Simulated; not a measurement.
Records of electronic-structure calculations.

```json
{"subject": "Simulated STM of V monolayer on Au(111), started ferromagnetic", "lattice_ang": [[5.77, -0.0, 0.0], [1.4425, 2.4985, 0.0], [0.0, 0.0, 26.4224]], "atoms": [["Au", 0.3333, 0.6667, 0.3217], ["Au", 0.8333, 0.6667, 0.3217], ["Au", 0.0, 0.0, 0.4108], ["Au", 0.5, 0.0, 0.4108], ["Au", 0.1662, 0.3341, 0.5047], ["Au", 0.6662, 0.3341, 0.5047], ["Au", 0.3309, 0.6713, 0.5994], ["Au", 0.8309, 0.6713, 0.5994], ["V", 0.9972, 0.0051, 0.6819], ["V", 0.4972, 0.0051, 0.6819]], "method": "plane-wave DFT, PBE, built-in PAW; Tersoff-Hamann images (and 2 further levels or steps)", "program": "unnamed code", "settings_of_one_run": "cutoff 420 eV, 12×24×1 k-mesh, Fermi-Dirac occupations, smearing width 0.05 eV, collinear spin, surface V monolayer on Au(111), started ferromagnetic, biases (-0.1, -0.5, -1, 0.1, 0.5, 1) V, heights (3, 5) Å, PAW set soft 2, starting moments 0 0 0 0 0 0 0 0 3 3 μB", "cost": "5 runs, 44 min in all on 4 threads of Intel Xeon Platinum 8375C at 2.90GHz (Ice Lake), shared host (the runs of this entry)", "notes": "In doubt: warnings of the run leave room for a lower electronic state, so energies may not be the lowest and differences between runs may mislead. The run is spin-polarised, with a total moment of 3.50 μB a cell (absolute 3.62). The program’s warnings: look outside group, minimisation memory short and other magnetic order. Windows of 0.1 eV or less hold few states of the mesh, so their images are sensitive to sampling. The in-plane cell was held at the value typed in, not relaxed. Spin-orbit coupling is left out, which matters for the bands of elements this heavy. The program flags that a lower electronic or magnetic state may exist in some of these runs, so differences between them are in doubt.", "results": {"work_function": "4.48 eV", "filled_states_sample_bias_minus_0p1_v_setpoint_the_mean_density_at_3_a": "corrugation 0.040 Å, highest over V", "filled_states_sample_bias_minus_0p1_v_setpoint_the_mean_density_at_5_a": "corrugation 0.0034 Å, too flat to name a site", "filled_states_sample_bias_minus_0p5_v_setpoint_the_mean_density_at_3_a": "corrugation 0.041 Å, highest over V", "filled_states_sample_bias_minus_0p5_v_setpoint_the_mean_density_at_5_a": "corrugation 0.0042 Å, too flat to name a site", "filled_states_sample_bias_minus_1_v_setpoint_the_mean_density_at_3_a": "corrugation 0.011 Å, highest 1.6 Å off the nearest upper atom (V)", "filled_states_sample_bias_minus_1_v_setpoint_the_mean_density_at_5_a": "corrugation 0.0038 Å, too flat to name a site", "empty_states_sample_bias_plus_0p1_v_setpoint_the_mean_density_at_3_a": "corrugation 0.052 Å, highest over Au", "empty_states_sample_bias_plus_0p1_v_setpoint_the_mean_density_at_5_a": "corrugation 0.019 Å, highest over Au", "empty_states_sample_bias_plus_0p5_v_setpoint_the_mean_density_at_3_a": "corrugation 0.011 Å, highest over V", "empty_states_sample_bias_plus_0p5_v_setpoint_the_mean_density_at_5_a": "corrugation 0.0033 Å, too flat to name a site", "empty_states_sample_bias_plus_1_v_setpoint_the_mean_density_at_3_a": "corrugation 0.019 Å, highest over V", "empty_states_sample_bias_plus_1_v_setpoint_the_mean_density_at_5_a": "corrugation 0.0023 Å, too flat to name a site"}}
```

[Logs are printed without paths, hosts, clocks, repeated set-up lines and the standing remarks that a program may print on its own settings, such as how far it seeks lower states.]

[Hosts, paths, dates, database ids (printed as entryN), source tags and the programs' standing remarks are cut or masked in the printed files.]
